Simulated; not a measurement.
# Stack of TiSi2As4 under arsenene, unshifted in a perpendicular field, part 2 of 4

Aim: how the stack of TiSi2As4 under arsenene, unshifted screens a field along its normal, and what the field does to its bands. A positive field points along +c.

Plane-wave DFT, PBE-D3(BJ), built-in PAW (the session's first sound run).

So far. Step 2 (Relaxing the slab): The lattice constant a goes from 3.620 to 3.660 Å.

### 3. Atoms held, field 0, start network

A sawtooth potential applies the field, turning back in the middle of the vacuum. With the dipole correction the typed value is the field outside the slab. The induced dipole is small, so the SCF threshold is tight.

The cell differs from the one that the last finished run ended in (c 57.995 → 31.644 Å).

File input.yaml:

```yaml
crystal:
  lattice:
    - [3.6599607102, 0.0, 0.0]
    - [-1.8299803551, 3.1696189519, 0.0]
    - [0.0, 0.0, 31.6444504216]
  atoms:
    - { symbol: As, position: [0.0, 0.0, 0.2844100586] }
    - { symbol: Si, position: [0.3333333333, 0.6666666667, 0.3190035845] }
    - { symbol: As, position: [0.3333333333, 0.6666666667, 0.3930056061] }
    - { symbol: Ti, position: [0.0, 0.0, 0.4393880216] }
    - { symbol: As, position: [0.3333333333, 0.6666666667, 0.4860746832] }
    - { symbol: Si, position: [0.3333333333, 0.6666666667, 0.5596975544] }
    - { symbol: As, position: [0.0, 0.0, 0.5943124498] }
    - { symbol: As, position: [0.6666666667, 0.3333333333, 0.6727885685] }
    - { symbol: As, position: [0.3333333333, 0.6666666667, 0.7155899414] }
kpoints:
  mp_grid: { grid: [18, 18, 1] }
  band_path:
    path: [[0, 0, 0], [0.5, 0, 0], [0.33333333, 0.33333333, 0], [0, 0, 0]]
    npoints: 16
hamiltonian:
  xc: pbe
  dispersion: d3bj
scf:
  occupations: { method: fermi_dirac, width: 0.05 }
  convergence: { dr2_threshold: 1.0e-10 }
efield:
  axis: 3
  dipole_correction: true
  ramp_position: 0.97
  ramp_width: 0.06
  amplitude: 0
output:
  dos: { projected: true, e_range: [-6, 5] }
  bader: true
  write_potential: true
  write_density: true
  volumetric_format: npy
  elf: true
```

The run is started by

```console
$ dft run input.yaml --threads 4 --pin off --max-ram 12288MiB --backend cpu --events-out ev --progress --plain --runs-dir out
```

Numbers of over 12 decimals in the logs are rounded to 6 here.

What it wrote:

```text
[...]
Crystal: 9 atoms, lattice volume = 367.097 Å³
Basis set: ecut = 420 eV, 7101 PW (Γ)
Bands: 66, of which v1, the nominal top of the filled ones, is band 55 counted from 1 (54 counted from 0)
Symmetry: 6 space group operations
[...]
k-points: 37 of 324 (time reversal used)
[...]
SCF iter   1: F=—  HF=-32912.777559 eV  |F-HF|=—  |Δ(HF+E_count)|=         —  Δρ=5.52e-3  dr2=8.49e-1  ethr=1.77e-3  p=0.004 e·Å  D=2.18e-3 V/Å  ΔV_dip=-0.07 eV  dr2_dipole=2.27e-1  V_vac-E_F(+/−)=4.77/4.84 eV  ⟨swp⟩=7.2  Hψ=9598  notcnv=0  defer=25
efield: sawtooth ramp at fractional position 0.9700 (set: `efield.ramp_position`, or a place that a band, a saddle search or an elastic batch's reference lends), width 0.0600; the density the first Hamiltonian is built on has a dipole p = 0.004 e·Å; the dipole correction subtracts the counter field D = 2.18e-3 V/Å, which shifts the + side's vacuum level by -0.07 eV against the − side's; the planar-averaged density in the ramp window peaks in size at 7.9e-6 e/Å³
[...]
SCF iter   2: F=—  HF=-32912.758367 eV  |F-HF|=—  |Δ(HF+E_count)|=   1.92e-2  Δρ=2.34e-3  dr2=6.27e-2  ethr=7.72e-4  p=0.017 e·Å  D=8.62e-3 V/Å  ΔV_dip=-0.27 eV  dr2_dipole=2.87e-5  V_vac-E_F(+/−)=4.64/4.91 eV  ⟨swp⟩=2.4  Hψ=3125  notcnv=0  defer=90
[...]
SCF iter  12: F=-32912.752966 eV  HF=-32912.752966 eV  |F-HF|=1.16e-10  |Δ(HF+E_count)|=  1.46e-11  Δρ=3.60e-8  dr2=1.51e-11  ethr=1.00e-12  p=0.022 e·Å  D=1.09e-2 V/Å  ΔV_dip=-0.35 eV  dr2_dipole=2.90e-12  V_vac-E_F(+/−)=4.62/4.97 eV  ⟨swp⟩=2.3  Hψ=4646  notcnv=0
SCF 1 converged in 12 iterations: F = -32912.752966 eV  dr2 = 1.51e-11
[...]
NSCF: frozen V_eff on 49 k-points
efield: sawtooth ramp at fractional position 0.9700 (kept from the solve that this one continues, or follows in the run), width 0.0600; the density the first Hamiltonian is built on has a dipole p = 0.022 e·Å; the dipole correction subtracts the counter field D = 1.09e-2 V/Å, which shifts the + side's vacuum level by -0.35 eV against the − side's; the planar-averaged density in the ramp window peaks in size at 1.5e-6 e/Å³
[...]
SCF converged after 12 iterations
Free energy (F): -32912.752966 eV
[...]
Internal energy: -32912.734383 eV  (E = F + TS)
E sigma→0 (E₀):  -32912.743674 eV
Entropy (-TS):   -0.018582 eV (-2.065 meV/atom)
Fermi energy:    2.526931 eV
Dipole field:    D = 0.010942 V/Å  (p = 0.022198 e·Å, saw-weighted, corrected)
Work function:   Φ+ = 4.6227 eV   Φ− = 4.9689 eV
Levels:          The Fermi level and band energies are counted from a zero that moves with the ramp; work functions are not
[...]
--- Band table (eV; the first three rows and the last of 37) ---
  k-point 0: bands = [... 51 lower, 1.7723, 2.4056, 2.4954, 2.4954, 3.1574, 3.9317, 4.6816, 4.7445, ... 7 higher]
  k-point 1: bands = [... 51 lower, 1.7037, 2.4206, 2.4478, 2.5199, 3.2910, 4.0634, 4.7393, 4.8957, ... 7 higher]
  k-point 2: bands = [... 51 lower, 1.5750, 2.2103, 2.3175, 2.5358, 3.2493, 4.1781, 4.7626, 4.8422, ... 7 higher]
  k-point 36: bands = [... 51 lower, -0.0349, 0.0882, 0.7543, 1.6128, 3.3557, 3.9352, 3.9860, 4.3488, ... 7 higher]
--- Bader charges: 9 sites ---
  site symbol  charge [e]  shift [e]
     0     As     -0.6927     0.0043
     1     Si      0.9877     0.0070
     2     As     -1.0047     0.0018
     3     Ti      1.4025     0.0018
     4     As     -0.9800     0.0013
     5     Si      0.9794     0.0068
     6     As     -0.7036     0.0047
     7     As      0.0320     0.0000
     8     As     -0.0205     0.0000
  estimated error of the sums over rays = 7.9e-4 e
```

The job ended after 53 s (4 threads of Intel Xeon Platinum 8375C at 2.90GHz (Ice Lake), shared host; peak memory 1.5 GiB; 3.5 min of CPU time).

Reading the cycles: dr2 is the Hartree energy of the density residual (eV), the measure of convergence; HF is the Harris–Foulkes estimate of the energy, which meets the free energy F at convergence.

Numbers from this step:

| Quantity | Value |
| --- | --- |
| energy at zero smearing | -32912.7437 eV |
| work function, upper face | 4.623 eV |
| work function, lower face | 4.969 eV |
| dipole along the normal | 0.02220 e·Å |
| step between the vacuum levels | -0.3462 eV |

Running mean over a fixed 2.8 Å (it still follows the layers) of the planar mean; the ramp of the sawtooth is left out. The electron's electrostatic potential energy less the Fermi level by z:

z (Å), electron's electrostatic potential energy less the Fermi level (eV) and a bar from the least value:
```
        4       4.97 ##############################
        5       4.97 ##############################
        6       4.91 ##############################
        7       4.00 ###########################
        8       1.19 ###################
        9      -3.65 ####
       10      -4.41 ##
       11      -3.10 ######
       12      -1.29 ###########
       13      -4.09 ###
       14      -4.98 
       15      -3.59 ####
       16      -1.38 ###########
       17      -3.78 ####
       18      -4.94 
       19      -3.50 ####
       20      -1.06 ############
       21      -1.92 #########
       22      -3.06 ######
       23      -1.20 ###########
       24       2.11 #####################
       25       4.25 ############################
       26       4.60 #############################
       27       4.62 #############################
       28       4.62 #############################
```

The density of states has structure finer than the step of the table below, so its rows give means over 0.2 eV, whole bins alone (the curve runs from -6 to 1.99 eV). Peaks (eV: height): -4.32: 12.7, -2.58: 10.1, -2.50: 9.82, -2.22: 13.7, -0.95: 14.3, 1.77: 11.7, 1.97: 9.77.

The density of states by energy, zero at the Fermi level; means over each step:

| energy (eV) | density of states (states/eV a cell) |
| --- | --- |
| -5.8 | 0.469 |
| -5.6 | 0.528 |
| -5.4 | 0.957 |
| -5.2 | 2.73 |
| -5.0 | 4.85 |
| -4.8 | 2.65 |
| -4.6 | 1.77 |
| -4.4 | 6.49 |
| -4.2 | 5.28 |
| -4.0 | 2.45 |
| -3.8 | 5.54 |
| -3.6 | 5.43 |
| -3.4 | 5.09 |
| -3.2 | 5.57 |
| -3.0 | 5.77 |
| -2.8 | 4.03 |
| -2.6 | 7.89 |
| -2.4 | 8.00 |
| -2.2 | 7.38 |
| -2.0 | 4.42 |
| -1.8 | 5.09 |
| -1.6 | 5.92 |
| -1.4 | 7.17 |
| -1.2 | 5.79 |
| -1.0 | 9.54 |
| -0.8 | 4.03 |
| -0.6 | 3.26 |
| -0.4 | 1.86 |
| -0.2 | 1.56 |
| 0.0 | 2.22 |
| 0.2 | 2.38 |
| 0.4 | 3.67 |
| 0.6 | 1.98 |
| 0.8 | 0.977 |
| 1.0 | 1.02 |
| 1.2 | 1.87 |
| 1.4 | 3.82 |
| 1.6 | 5.50 |
| 1.8 | 8.79 |

Projected DOS per atom over height of the atomic layer and energy from the Fermi level. Layers: As Si As Ti As Si As As As from below.

Ten even steps from '_' (0.00 states/eV) to '@' (3.54 states/eV), each cell a mean:
```
....__@@__....::::
______--__..__....
__________________
______::__________
______**__________
______::__________
______..__________
____::--::________
::__==++==__......
::__::::::__....::
--..::....__......
::..::..::..::..::
::::::..::..::::--
......__..........
............::::::
....::..::........
__....__..__....__
..::::__......::..
____________....__
________....::....
__________________
__________________
```
Columns: height of the atomic layer (Å) from 9 to 22.6 (not evenly spaced); rows upwards: energy from the Fermi level (eV) from -5.96 to 1.96.

Electronic bands along the path, in eV, zero at the Fermi level:

| point | band 52 | band 53 | band 54 | band 55 | band 56 | band 57 | band 58 | band 59 |
| --- | --- | --- | --- | --- | --- | --- | --- | --- |
| Γ | -0.75 | -0.12 | -0.03 | -0.03 | 0.63 | 1.40 | 2.15 | 2.22 |
| halfway | -1.18 | -0.83 | -0.72 | -0.69 | 0.34 | 1.14 | 1.80 | 2.03 |
| M | -1.72 | -1.37 | -1.20 | -0.41 | -0.11 | 0.85 | 1.46 | 1.50 |
| halfway | -1.93 | -1.87 | -1.31 | -0.96 | 0.41 | 1.43 | 1.69 | 1.83 |
| K | -2.56 | -2.44 | -1.77 | -0.91 | 0.83 | 1.41 | 1.46 | 1.82 |
| halfway | -1.32 | -1.07 | -0.89 | -0.49 | 0.35 | 1.82 | 2.03 | 2.10 |
| Γ | -0.75 | -0.12 | -0.03 | -0.03 | 0.63 | 1.40 | 2.15 | 2.22 |

ELF in the ca plane at fractional y = 0.667, with atoms of Si and As within 0.2 Å of it. It is the smooth field of the valence electrons, not physical close to the nuclei.

Ten even steps from '0' (0.00) to '9' (0.88), each cell a mean:
```
00000000000000024677666642112344210124432112
00000000000000125777655531001222100012211001
00000000000000013577666652112455310135542113
00000000000000001345678875445778631378765445
00000000000000000012478766776667742577666776
00000000000000000001355436986324643564246896
00000000000000000001243346986223643462226996
00000000000000000001355436986435643565346896
00000000000000000123578866776677742577766776
00000000000000012355678875345678621368765445
```
Columns run along c (16.0 Å, from fractional 0.05 to 0.55 of the cell), rows up along a (3.7 Å). Atoms in or near the plane, at fractional coordinates: Si at (0.32, 0.33), As at (0.39, 0.33), As at (0.49, 0.33).

Valence density in the ca plane at fractional y = 0.667, with atoms of Si and As within 0.2 Å of it. It is the smooth field of the valence electrons, not physical close to the nuclei.

Ten steps, logarithmic in the rise over the least value, from '0' (0 e/Å³) to '9' (25 e/Å³), each cell a mean:
```
00000000011111100000111111111000000111110011
00000000011111000000001111100000000111111011
00000000011111100000111111111000001111110001
00000000001111111011221111122111011111100000
00000000001122111123442111234421111121100000
00000000000111112236874211368742211111100000
00000000000110012237985211379852220011000000
00000000000111112236873211368732211111100000
00000000001122111113432111234321111221100000
00000000001111110011111111111110011111110001
```
Columns run along c (16.0 Å, from fractional 0.16 to 0.67 of the cell), rows up along a (3.7 Å). Atoms in or near the plane, at fractional coordinates: Si at (0.32, 0.33), As at (0.39, 0.33), As at (0.49, 0.33), Si at (0.56, 0.33).

Electrostatic potential energy in the ca plane at fractional y = 0.667, with atoms of Si and As within 0.2 Å of it. With pseudopotentials it is smooth inside the atoms' cores, unlike the true potential.

Ten even steps from '0' (-45 eV) to '9' (7 eV), each cell a mean:
```
99999999998889999999998878899999999988889998
99999999988789999999998877899999999987789998
99999999998888999999998888899999999888889998
99999999999888789998788888887889987788899999
99999999999864357876667898766668863368999999
99999999999730016767986798679867720027899999
99999999999720005759996788689967610016899999
99999999999840026867986898679867730027899999
99999999999875468886667898766678874468999999
99999999998888889998888888888899988888899999
```
Columns run along c (16.0 Å, from fractional 0.16 to 0.67 of the cell; values clipped at the 3rd and 97th percentile), rows up along a (3.7 Å). Atoms in or near the plane, at fractional coordinates: Si at (0.32, 0.33), As at (0.39, 0.33), As at (0.49, 0.33), Si at (0.56, 0.33).

The work function of the upper face is 4.62 eV.

### 4. Atoms held, field 0.1 V/Å

input.yaml: that of step 3 with these lines changed.

```diff
@@ -29,8 +29,6 @@
   dipole_correction: true
-  ramp_position: 0.97
-  ramp_width: 0.06
-  amplitude: 0
+  ramp_position: 0.9649
+  ramp_width: 0.0702
+  amplitude: 0.1
 output:
-  dos: { projected: true, e_range: [-6, 5] }
-  bader: true
   write_potential: true
@@ -38,2 +36 @@
   volumetric_format: npy
-  elf: true
```

What it wrote:

```text
[...]
Crystal: 9 atoms, lattice volume = 367.097 Å³
Basis set: ecut = 420 eV, 7101 PW (Γ)
Bands: 66, of which v1, the nominal top of the filled ones, is band 55 counted from 1 (54 counted from 0)
Symmetry: 6 space group operations
[...]
k-points: 37 of 324 (time reversal used)
[...]
k-point 0: bands = [... 51 lower, 1.7598, 2.4199, 2.4992, 2.4992, 3.1650, 3.9422, 4.6837, 4.7336, ... 7 higher]
  k-point 1: bands = [... 51 lower, 1.6929, 2.4252, 2.4517, 2.5315, 3.2983, 4.0774, 4.7500, 4.9071, ... 7 higher]
  k-point 2: bands = [... 51 lower, 1.5712, 2.2144, 2.3215, 2.5483, 3.2540, 4.1956, 4.7596, 4.8446, ... 7 higher]
  k-point 36: bands = [... 51 lower, -0.0225, 0.0967, 0.7519, 1.6052, 3.3604, 3.9385, 3.9914, 4.3511, ... 7 higher]
[key lines of the parts left out:]
SCF converged after 12 iterations
Free energy (F): -32912.760286 eV
Fermi energy:    2.534433 eV
Dipole field:    D = 0.061220 V/Å  (p = 0.124197 e·Å, saw-weighted, corrected)
```

It took 35 s on 4 threads; peak memory 1.4 GiB.

The dipole is 0.124 e·Å, 0.102 e·Å from its value without field.

### 5. Single point, field -0.1 V/Å

input.yaml: that of step 4 with these lines changed.

```diff
@@ -31,3 +31,3 @@
   ramp_width: 0.0702
-  amplitude: 0.1
+  amplitude: -0.1
 output:
```

What it wrote:

```text
[...]
Crystal: 9 atoms, lattice volume = 367.097 Å³
Basis set: ecut = 420 eV, 7101 PW (Γ)
Bands: 66, of which v1, the nominal top of the filled ones, is band 55 counted from 1 (54 counted from 0)
Symmetry: 6 space group operations
[...]
k-points: 37 of 324 (time reversal used)
[...]
k-point 0: bands = [... 51 lower, 1.7843, 2.3900, 2.4907, 2.4907, 3.1491, 3.9202, 4.6748, 4.7582, ... 7 higher]
  k-point 1: bands = [... 51 lower, 1.7142, 2.4150, 2.4432, 2.5072, 3.2830, 4.0484, 4.7275, 4.8832, ... 7 higher]
  k-point 2: bands = [... 51 lower, 1.5787, 2.2054, 2.3127, 2.5223, 3.2437, 4.1595, 4.7611, 4.8418, ... 7 higher]
  k-point 36: bands = [... 51 lower, -0.0483, 0.0793, 0.7556, 1.6200, 3.3501, 3.9309, 3.9797, 4.3453, ... 7 higher]
[key lines of the parts left out:]
SCF converged after 12 iterations
Free energy (F): -32912.755846 eV
Fermi energy:    2.518543 eV
Dipole field:    D = -0.039344 V/Å  (p = -0.079818 e·Å, saw-weighted, corrected)
```

It took 35 s on 4 threads; peak memory 1.4 GiB; 2.3 min of CPU time.

The dipole is -0.0798 e·Å, -0.102 e·Å from its value without field.

### 6. Atoms held, field 0.2 V/Å

input.yaml: that of step 5 with these lines changed.

```diff
@@ -31,3 +31,3 @@
   ramp_width: 0.0702
-  amplitude: -0.1
+  amplitude: 0.2
 output:
```

What it wrote:

```text
[...]
Crystal: 9 atoms, lattice volume = 367.097 Å³
Basis set: ecut = 420 eV, 7101 PW (Γ)
Bands: 66, of which v1, the nominal top of the filled ones, is band 55 counted from 1 (54 counted from 0)
Symmetry: 6 space group operations
[...]
k-points: 37 of 324 (time reversal used)
[...]
k-point 0: bands = [... 51 lower, 1.7467, 2.4329, 2.5023, 2.5023, 3.1720, 3.9519, 4.6781, 4.7285, ... 7 higher]
  k-point 1: bands = [... 51 lower, 1.6819, 2.4289, 2.4548, 2.5421, 3.3047, 4.0904, 4.7595, 4.9176, ... 7 higher]
  k-point 2: bands = [... 51 lower, 1.5674, 2.2177, 2.3246, 2.5598, 3.2579, 4.2119, 4.7523, 4.8485, ... 7 higher]
  k-point 36: bands = [... 51 lower, -0.0108, 0.1049, 0.7486, 1.5971, 3.3642, 3.9407, 3.9960, 4.3522, ... 7 higher]
[key lines of the parts left out:]
SCF converged after 12 iterations
Free energy (F): -32912.777804 eV
Fermi energy:    2.541045 eV
Dipole field:    D = 0.111488 V/Å  (p = 0.226177 e·Å, saw-weighted, corrected)
```

Run time: 31 s. Hardware: 4 threads; peak memory 1.4 GiB; 2 min of CPU time.

The dipole is 0.226 e·Å, 0.204 e·Å from its value without field.

### 7. Atoms held, field -0.2 V/Å

input.yaml: that of step 6 with these lines changed.

```diff
@@ -31,3 +31,3 @@
   ramp_width: 0.0702
-  amplitude: 0.2
+  amplitude: -0.2
 output:
```

What it wrote:

```text
[...]
Crystal: 9 atoms, lattice volume = 367.097 Å³
Basis set: ecut = 420 eV, 7101 PW (Γ)
Bands: 66, of which v1, the nominal top of the filled ones, is band 55 counted from 1 (54 counted from 0)
Symmetry: 6 space group operations
[...]
k-points: 37 of 324 (time reversal used)
[...]
k-point 0: bands = [... 51 lower, 1.7955, 2.3732, 2.4853, 2.4853, 3.1400, 3.9078, 4.6654, 4.7725, ... 7 higher]
  k-point 1: bands = [... 51 lower, 1.7242, 2.4085, 2.4376, 2.4935, 3.2742, 4.0324, 4.7146, 4.8696, ... 7 higher]
  k-point 2: bands = [... 51 lower, 1.5822, 2.1995, 2.3071, 2.5077, 3.2374, 4.1394, 4.7552, 4.8432, ... 7 higher]
  k-point 36: bands = [... 51 lower, -0.0625, 0.0699, 0.7558, 1.6267, 3.3436, 3.9256, 3.9724, 4.3405, ... 7 higher]
[key lines of the parts left out:]
SCF converged after 13 iterations
Free energy (F): -32912.768932 eV
Fermi energy:    2.509245 eV
Dipole field:    D = -0.089663 V/Å  (p = -0.181900 e·Å, saw-weighted, corrected)
```

Run time: 32 s. Hardware: 4 threads; peak memory 1.4 GiB.

The dipole is -0.182 e·Å, -0.204 e·Å from its value without field.

### 8. Single point, field 0.35 V/Å

input.yaml: that of step 7 with these lines changed.

```diff
@@ -29,6 +29,8 @@
   dipole_correction: true
-  ramp_position: 0.9649
-  ramp_width: 0.0702
-  amplitude: -0.2
+  ramp_position: 0.9464
+  ramp_width: 0.1072
+  amplitude: 0.35
 output:
+  dos: { projected: true, e_range: [-6, 5] }
+  bader: true
   write_potential: true
@@ -36 +38,2 @@
   volumetric_format: npy
+  elf: true
```

What it wrote:

```text
[...]
Crystal: 9 atoms, lattice volume = 367.097 Å³
Basis set: ecut = 420 eV, 7101 PW (Γ)
Bands: 66, of which v1, the nominal top of the filled ones, is band 55 counted from 1 (54 counted from 0)
Symmetry: 6 space group operations
[...]
k-points: 37 of 324 (time reversal used)
[...]
--- Bader charges: 9 sites ---
  site symbol  charge [e]  shift [e]
     0     As     -0.7214     0.0044
     1     Si      0.9907     0.0068
     2     As     -0.9995     0.0016
     3     Ti      1.4017     0.0017
     4     As     -0.9820     0.0013
     5     Si      0.9787     0.0069
     6     As     -0.7001     0.0047
     7     As      0.0251     0.0000
     8     As      0.0068     0.0000
  estimated error of the sums over rays = 8.3e-4 e
[key lines of the parts left out:]
SCF converged after 13 iterations
Free energy (F): -32912.823205 eV
Fermi energy:    2.549268 eV
Dipole field:    D = 0.186905 V/Å  (p = 0.379176 e·Å, saw-weighted, corrected)
```

The job ended after 55 s (4 threads; peak memory 1.5 GiB).

The dipole is 0.379 e·Å, 0.357 e·Å from its value without field.

(Continued in part 3 of 4.)

[Logs are printed without paths, hosts, clocks, repeated set-up lines and the standing remarks that a program may print on its own settings, such as how far it seeks lower states.]

[Hosts, paths, dates, database ids (printed as entryN), source tags and the programs' standing remarks are cut or masked in the printed files.]

[Maps of the electrostatic potential energy from the program leave out the sawtooth potential of an applied field or a dipole correction, so their vacuum need not be flat; planar profiles and work functions include it.]

[The density of states shown here was stored with 400 of the rows of the run's finer table, so its peaks can read low, often by over a quarter, or be missed, and its means over a window can be off by a tenth or more.]
